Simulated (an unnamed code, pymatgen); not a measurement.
## Powder pattern of NiPbS₃

Space group Pm-3m (no. 221), a = 4.5106 Å.

| site | atom | x | y | z |
| --- | --- | --- | --- | --- |
| 1a | Pb | 0 | 0 | 0 |
| 1b | Ni | 1/2 | 1/2 | 1/2 |
| 3c | S | 1/2 | 1/2 | 0 |

The structure is made up (other elements in a known structure type) and was relaxed with DFT (PBEsol) in that symmetry; it need not be stable.

Q: Which lines appear with Cu Kα (mean) X-rays, λ = 1.54184 Å between 0° and 125°, and how strong are they (lines of intensity 0.1 or more; isotropic B of 0.24 Å² (Pb), 0.27 Å² (Ni) and 0.39 Å² (S))?

| 2θ (°) | d (Å) | I | hkl |
| --- | --- | --- | --- |
| 19.682 | 4.5106 | 20.8 | 100 |
| 27.975 | 3.1895 | 100.0 | 110 |
| 34.439 | 2.6042 | 39.5 | 111 |
| 39.976 | 2.2553 | 46.4 | 200 |
| 44.937 | 2.0172 | 12.2 | 210 |
| 49.499 | 1.8414 | 42.6 | 211 |
| 57.817 | 1.5947 | 29.7 | 220 |
| 61.693 | 1.5035 | 6.4 | 221, 300 |
| 65.432 | 1.4264 | 18.1 | 310 |
| 69.062 | 1.3600 | 14.9 | 311 |
| 72.607 | 1.3021 | 9.8 | 222 |
| 76.083 | 1.2510 | 3.0 | 320 |
| 79.509 | 1.2055 | 20.7 | 321 |
| 86.259 | 1.1277 | 4.7 | 400 |
| 89.609 | 1.0940 | 4.3 | 322, 410 |
| 92.958 | 1.0632 | 11.1 | 411, 330 |
| 96.317 | 1.0348 | 7.3 | 331 |
| 99.698 | 1.0086 | 15.1 | 420 |
| 103.113 | 0.9843 | 3.8 | 421 |
| 106.576 | 0.9617 | 6.5 | 332 |
| 113.712 | 0.9207 | 14.5 | 422 |
| 117.423 | 0.9021 | 2.5 | 430, 500 |
| 121.264 | 0.8846 | 20.6 | 431, 510 |

The strongest lines are 110 at 27.98°, 200 at 39.98° and 211 at 49.50°. Calculated with pymatgen: kinematic powder X-ray diffraction, neutral independent atoms without anomalous dispersion, Lorentz-polarisation factor of an unpolarised beam without monochromator.

Intensity goes as |F|² × multiplicity × Lorentz-polarisation factor, with F = Σ f exp(−B s²) × Σ exp 2πi(hx + ky + lz) over the elements, s = sin θ/λ (f in electrons):

| hkl | s (Å⁻¹) | Pb: f·T × phase sum | Ni: f·T × phase sum | S: f·T × phase sum | abs F | m | LP | I |
| --- | --- | --- | --- | --- | --- | --- | --- | --- |
| 110 | 0.157 | 72.67 × (1.00) | 23.58 × (1.00) | 12.25 × (-1.00) | 84.0 | 12 | 31.4 | 100.0 |
| 311 | 0.368 | 55.08 × (1.00) | 15.94 × (-1.00) | 7.74 × (3.00) | 62.3 | 24 | 4.3 | 14.9 |
| 222 | 0.384 | 53.90 × (1.00) | 15.44 × (1.00) | 7.54 × (3.00) | 92.0 | 8 | 3.9 | 9.8 |

For 110, |F| is 63 % of what all atoms in phase would give; for 311 it is 66 %.

Give the powder pattern for neutrons of λ = 1.225 Å, 2θ from 0° to 70° (lines of intensity 0.1 or more; no thermal factor).

```csv
2θ (°),d (Å),I,hkl
15.609,4.5106,4.9,100
22.143,3.1895,100.0,110
27.207,2.6042,9.2,111
31.517,2.2553,71.6,200
35.353,2.0172,4.1,210
38.856,1.8414,69.4,211
45.173,1.5947,74.6,220
48.080,1.5035,2.9,"221, 300"
50.860,1.4264,43.5,310
53.535,1.3600,8.2,311
56.120,1.3021,34.7,222
58.629,1.2510,1.7,320
61.073,1.2055,65.1,321
65.799,1.1277,20.5,400
68.095,1.0940,2.8,"322, 410"
```

The strongest lines are 110 at 22.14°, 220 at 45.17° and 200 at 31.52°. Calculated with pymatgen: kinematic powder neutron diffraction, constant wavelength, bound coherent scattering lengths of natural elements, Lorentz factor 1/(sin² θ cos θ), nuclear scattering alone.

Scattering powers: Pb Z = 82, b = 9.405 fm, Ni Z = 28, b = 10.3 fm and S Z = 16, b = 2.847 fm.

Run times and hardware (NiPbS3), all on 4 threads of Arm Neoverse V1, shared host:

| program | run | level | atoms | k-mesh | cutoff | wall time |
| --- | --- | --- | --- | --- | --- | --- |
| pymatgen | X-ray powder pattern | – | – | – | – | 1.4 s |
| pymatgen | neutron powder pattern | – | – | – | – | 1.4 s |
| unnamed code | cell relaxation | PBEsol, spin-polarised | 5 | 6×6×6 | 420 eV | 20 s |

[Logs are printed without paths, hosts, clocks, repeated set-up lines and the standing remarks that a program may print on its own settings, such as how far it seeks lower states.]

[A formula made up here can match a known compound.]
